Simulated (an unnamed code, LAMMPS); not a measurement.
# Site preference of a vacancy of O in amorphous SiO1.7 (154 atoms), part 2 of 3

Aim: make a vacancy of O at several sites of amorphous SiO1.7 (154 atoms), relax each, and compare their energies.

unnamed code; Kohn-Sham DFT, PBEsol, PAW (set soft_1), plane waves.

The cell: 57 Si and 97 O. The quench rate of 1000 K/ps is orders of magnitude faster than experiment. The starting topology of bonds comes from the classical model. Only the Γ point is sampled, in a cell whose shortest periodic width is 13 Å.

So far. Step 2 (Single point at the start): The r.m.s. force at the start is 1.4 eV/Å. Step 3 (Relaxation): The relaxation converged after 42 steps, 49.1 eV below its start, with a largest force component of 0.046 eV/Å.

## (4) Single point at the relaxed geometry

One more single point at the end of the walk gives the fuller output and checks the residual forces.

The input, input.yaml:

```yaml
crystal:
  lattice:
    - [13.3125, 0.0, 0.0]
    - [0.0, 13.3125, 0.0]
    - [0.0, 0.0, 13.3125]
  atoms:
    - { symbol: Si, position: [0.17408, 0.12016, 0.97796] }
    - { symbol: Si, position: [0.67183, 0.47419, 0.24341] }
    - { symbol: Si, position: [0.2393, 0.961, 0.11929] }
    - { symbol: Si, position: [0.74203, 0.35005, 0.49743] }
    - { symbol: Si, position: [0.69587, 0.19169, 0.66956] }
    - { symbol: Si, position: [0.79296, 0.7247, 0.3277] }
    [... 142 atom lines left out ...]
    - { symbol: O, position: [0.55002, 0.92254, 0.12235] }
    - { symbol: O, position: [0.63814, 0.76951, 0.90406] }
    - { symbol: O, position: [0.90478, 0.5672, 0.11851] }
    - { symbol: O, position: [0.25711, 0.77828, 0.48539] }
    - { symbol: O, position: [0.32745, 0.52371, 0.76545] }
    - { symbol: O, position: [0.62495, 0.85934, 0.6421] }
kpoints:
  mp_grid: { grid: [1, 1, 1] }
hamiltonian:
  xc: pbesol
  pseudopotentials: { kind: paw, paw: { folder: soft_1 }, xc_functional: pbe }
scf:
  occupations: { method: fermi_dirac, width: 0.025 }
output:
  forces: true
  stress: true
  populations: true
  dos:
    method: { smearing: { sigma: 0.15 } }
    de: 0.1
    projected: { site_lists: { O: [O], Si: [Si] } }
  eigenvalues: true
  write_density: true
  write_potential: true
  volumetric_format: npy
  elf: true
```

Started as:

```console
$ dft run input.yaml --threads 8 --pin off --max-ram 15872MiB --backend cpu --events-out ev --progress --plain --runs-dir out
```

Numbers of over 12 decimals in the logs are rounded to 6 here.

Output:

```text
[...]
Crystal: 154 atoms, lattice volume = 2359.277 Å³
Basis set: ecut = 420 eV, 46297 PW (Γ), exchange–correlation on 180×180×180 points (8 copies of the dense FFT grid, shifted against one another)
Bands: 559, of which v1, the nominal top of the filled ones, is band 405 counted from 1 (404 counted from 0)
Symmetry: 1 space group operations
[...]
k-points: 1
[...]
SCF iter   1: F=—  HF=-90009.838437 eV  |F-HF|=—  |Δ(HF+E_count)|=         —  Δρ=9.95e-2  dr2=2.27e2  ethr=3.10e-3  ⟨swp⟩=6.0  Hψ=2509  notcnv=0  defer=96
[...]
SCF iter  13: F=-89947.805647 eV  HF=-89947.805647 eV  |F-HF|=3.44e-8  |Δ(HF+E_count)|=   3.27e-7  Δρ=1.63e-6  dr2=6.17e-8  ethr=1.23e-11  ⟨swp⟩=22.0  Hψ=5925  notcnv=0
SCF 1 converged in 13 iterations: F = -89947.805647 eV  dr2 = 6.17e-8
[...]
WARN: The input density's exchange-correlation potential varies sharply where the density is thin. Do not read a vacuum level from v_tot or v_xc, or from such a field of the output density. On a cell that repeats whose density bears no net charge and no dipole along the vacuum's axis use v_es (v_loc + v_h of the components); [...]
SCF converged after 13 iterations
Free energy (F): -89947.805647 eV
[...]
Internal energy: -89947.805647 eV  (E = F + TS)
E sigma→0 (E₀):  -89947.805647 eV
Fermi energy:    4.669243 eV
[...]
--- Forces (eV/Å), atoms counted from 1 ---
  atom   1  Si    -0.01335894    -0.00724568    -0.00191320
  atom   2  Si     0.00415238     0.00898443    -0.00596293
  atom   3  Si     0.00090546     0.00712047     0.00631422
  atom   4  Si     0.01261971    -0.00857951     0.00395636
  atom   5  Si     0.00152597     0.00430826    -0.01112411
  atom   6  Si     0.00794829    -0.00161551     0.00394267
  atom   7  Si     0.00131039    -0.00078010    -0.00244812
  atom   8  Si    -0.00916934    -0.00321525    -0.00779619
  atom   9  Si    -0.00968337    -0.00881224     0.00724628
  atom  10  Si     0.00785301     0.00577545    -0.00617908
  atom  11  Si     0.00451166     0.00954599    -0.00661497
  atom  12  Si    -0.00221831     0.00630234    -0.00088158
  atom  13  Si    -0.01731945    -0.01281578     0.02240104
  atom  14  Si     0.00388690     0.01109661    -0.00448752
[...]
atom 153  O      0.00123769     0.00010367    -0.01002300
  atom 154  O      0.00275023    -0.00224268    -0.00074637
  max |Σ_I F_I| component: 5.01e-5 eV/Å
--- Stress (GPa, compression-positive) ---
       -6.351779      -0.455015      -1.088612
       -0.455015      -1.788580      -0.523101
       -1.088613      -0.523100      -6.113850
  P = ⅓ Tr σ = -4.7514 GPa (-47.514 kbar)
--- Band table (eV) ---
[...]
--- Löwdin populations: 154 sites ---
  site symbol       q [e]
     0     Si      2.3299
     1     Si      2.6703
     2     Si      2.3264
[...]
153      O      6.7228
  spilling = 0.014251 (of n_electrons = 810.000000)
```

The job ended after 36 s (8 threads of Arm Neoverse V2, shared host; peak memory 3.4 GiB).

The program notes that the exchange-correlation potential is rough where the density is thin.

Numbers from this run:

| Item | Value |
| --- | --- |
| free energy | -89947.8056 eV |
| free energy per atom | -584.0767 eV/atom |
| SCF cycles | 13 |
| pressure | -4.751 GPa |
| r.m.s. force component | 0.00917 eV/Å |
| longest force | 0.04828 eV/Å |
| Fermi energy | 4.669 eV |
| gap (highest filled to lowest empty level) | 1.234 eV |
| spilling of the projection | 0.01425 |

## (5) Vacancy of O, site O87

The site has 1 bonded neighbour (Si) at 1.55 Å on average, by cutoffs that count no bonds between two metal atoms or like ions. The change is made in the relaxed cell and the atoms are relaxed again.

input.yaml, the sections that differ from step 4:

```yaml
crystal:
  lattice:
    - [13.3125, 0.0, 0.0]
    - [0.0, 13.3125, 0.0]
    - [0.0, 0.0, 13.3125]
  atoms:
    [... atom lines 1 to 83 left out ...]
    - { symbol: O, position: [0.71027, 0.81445, 0.34467] }
    - { symbol: O, position: [0.76357, 0.45154, 0.95542] }
    - { symbol: O, position: [0.10556, 0.67883, 0.7111] }
    - { symbol: O, position: [0.56985, 0.43262, 0.18977] }
    - { symbol: O, position: [0.51109, 0.84636, 0.302] }
    - { symbol: O, position: [0.40016, 0.06646, 0.60147] }
    - { symbol: O, position: [0.42539, 0.7943, 0.80031] }
    [... atom lines 91 to 153 left out ...]
output:
  forces: true
  eigenvalues: true
relax:
  f_tol: 0.05
  max_steps: 90
# kpoints, hamiltonian, scf: as in step 4
```

Output:

```text
[...]
Crystal: 153 atoms, lattice volume = 2359.277 Å³
Basis set: ecut = 420 eV, 46297 PW (Γ), exchange–correlation on 180×180×180 points (8 copies of the dense FFT grid, shifted against one another)
Bands: 555, of which v1, the nominal top of the filled ones, is band 402 counted from 1 (401 counted from 0)
Symmetry: 1 space group operations
[...]
k-points: 1
[...]
SCF iter   1: F=—  HF=-89446.058974 eV  |F-HF|=—  |Δ(HF+E_count)|=         —  Δρ=9.86e-2  dr2=2.23e2  ethr=3.10e-3  ⟨swp⟩=6.0  Hψ=2495  notcnv=0  defer=94
[...]
SCF iter   9: F=—  HF=-89385.019594 eV  |F-HF|=—  |Δ(HF+E_count)|=   4.17e-4  Δρ=5.48e-5  dr2=6.34e-5  ethr=2.39e-8  ⟨swp⟩=3.0  Hψ=815  notcnv=0  defer=145
SCF iter  10: F=-89385.019633 eV  HF=-89385.019626 eV  |F-HF|=7.65e-6  |Δ(HF+E_count)|=   3.20e-5  Δρ=1.68e-5  dr2=7.37e-6  ethr=7.77e-9  ⟨swp⟩=17.0  Hψ=3889  notcnv=0
SCF 1 converged in 10 iterations: F = -89385.019633 eV  dr2 = 7.37e-6
[...]
relax step   1: F+E_penalty+E_count = -89385.01963328 eV  Δ(F+E_penalty+E_count) = +0.000e0 eV  max|allowed force component| = 1.982e0 eV/Å  Δτ_max = 0.0000 Å  (10 SCF iters, dr2 threshold 6.25e-5 eV, accepted)
[...]
relax step   2: F+E_penalty+E_count = -89385.21261994 eV  Δ(F+E_penalty+E_count) = -1.930e-1 eV  max|allowed force component| = 1.267e0 eV/Å  Δτ_max = 0.0708 Å  (5 SCF iters, dr2 threshold 1.00e-4 eV, accepted)
[...]
relax step   3: F+E_penalty+E_count = -89385.35281987 eV  Δ(F+E_penalty+E_count) = -1.402e-1 eV  max|allowed force component| = 2.973e-1 eV/Å  Δτ_max = 0.1038 Å  (6 SCF iters, dr2 threshold 1.00e-4 eV, accepted)
relax step   4: F+E_penalty+E_count = -89385.36831613 eV  Δ(F+E_penalty+E_count) = -1.550e-2 eV  max|allowed force component| = 1.292e-1 eV/Å  Δτ_max = 0.0309 Å  (6 SCF iters, dr2 threshold 5.52e-6 eV, accepted)
relax step   5: F+E_penalty+E_count = -89385.37610647 eV  Δ(F+E_penalty+E_count) = -7.790e-3 eV  max|allowed force component| = 8.293e-2 eV/Å  Δτ_max = 0.0292 Å  (8 SCF iters, accepted)
[...]
relax step   6: F+E_penalty+E_count = -89385.37991991 eV  Δ(F+E_penalty+E_count) = -3.813e-3 eV  max|allowed force component| = 4.903e-2 eV/Å  Δτ_max = 0.0192 Å  (7 SCF iters, accepted)
SCF converged after 7 iterations
Free energy (F): -89385.379920 eV
[...]
Internal energy: -89385.379920 eV  (E = F + TS)
E sigma→0 (E₀):  -89385.379920 eV
Entropy (-TS):   -0.000000 eV (-0.000 meV/atom)
Fermi energy:    4.860624 eV
[...]
Σ components = -89385.379920   (vs F -89385.379920, Δ=0.00e0)
--- Forces (eV/Å), atoms counted from 1 ---
  atom   1  Si    -0.00350790     0.00480400     0.00007555
  atom   2  Si     0.00714134    -0.00259403    -0.00234648
  atom   3  Si     0.00350742     0.00198282     0.00089479
  atom   4  Si     0.00792111    -0.00588256     0.00546289
[...]
atom 153  O     -0.00228898     0.00673176     0.00390677
  max |Σ_I F_I| component: 9.94e-5 eV/Å
--- Band table (eV) ---
[...]
--- Relaxed structure (6 steps of the walk, 6 accepted, 0 SCFs on fresh bases) ---
  F+E_penalty+E_count = -89385.37991991 eV   max|allowed force component| = 4.903e-2 eV/Å
  atoms:
    - { symbol: Si, position: [0.174107, 0.120271, 0.977394] }
    - { symbol: Si, position: [0.671760, 0.473830, 0.243314] }
    - { symbol: Si, position: [0.239260, 0.961767, 0.119194] }
    - { symbol: Si, position: [0.743880, 0.350562, 0.498823] }
[...]
- { symbol: O, position: [0.626925, 0.856541, 0.642717] }
```

The job ended after 2.1 min (8 threads; peak memory 3.4 GiB; 16 min of CPU time).

The relaxation converged after 6 steps, 0.360 eV below its start, with a largest force component of 0.049 eV/Å.

The surroundings of the place of the removed atom, after relaxation: 13 atoms, nearest first, with positions taken from that point. Atoms keep their numbers of the cell before the removal, where the removed atom was number 87.

| atom | x | y | z | distance (Å) | bonds |
| --- | --- | --- | --- | --- | --- |
| Si13 | -1.20 | 0.78 | -0.06 | 1.43 | 3 |
| O90 | -0.30 | -2.37 | 0.37 | 2.41 | 2 |
| O94 | -1.07 | 2.48 | 0.12 | 2.70 | 2 |
| O109 | -2.14 | 0.72 | -1.56 | 2.75 | 2 |
| O137 | -2.60 | 0.41 | 1.05 | 2.83 | 2 |
| Si42 | 1.27 | -2.61 | -0.18 | 2.91 | 4 |
| O145 | 2.35 | -1.87 | 0.83 | 3.12 | 2 |
| O102 | 1.77 | -2.11 | -1.71 | 3.24 | 2 |
| Si31 | -1.44 | -2.45 | 1.61 | 3.27 | 3 |
| O76 | 3.62 | 0.40 | 0.31 | 3.65 | 2 |
| Si18 | -1.42 | -0.65 | 3.39 | 3.73 | 3 |
| O132 | -1.36 | 1.01 | 3.43 | 3.82 | 2 |
| Si5 | 3.61 | -0.89 | 1.30 | 3.94 | 4 |

The column of bonds counts only the pairs O-Si within 2.16 Å, Si-Si within 2.51 Å; other neighbours, such as metal atoms beside each other in a compound, aren't counted, and periodic images can show an atom twice.

The largest move is 0.19 Å, by O90.

(Continued in part 3 of 3.)

[Logs are printed without paths, hosts, clocks, repeated set-up lines and the standing remarks that a program may print on its own settings, such as how far it seeks lower states.]

[Hosts, paths, dates, database ids (printed as entryN), source tags and the programs' standing remarks are cut or masked in the printed files.]
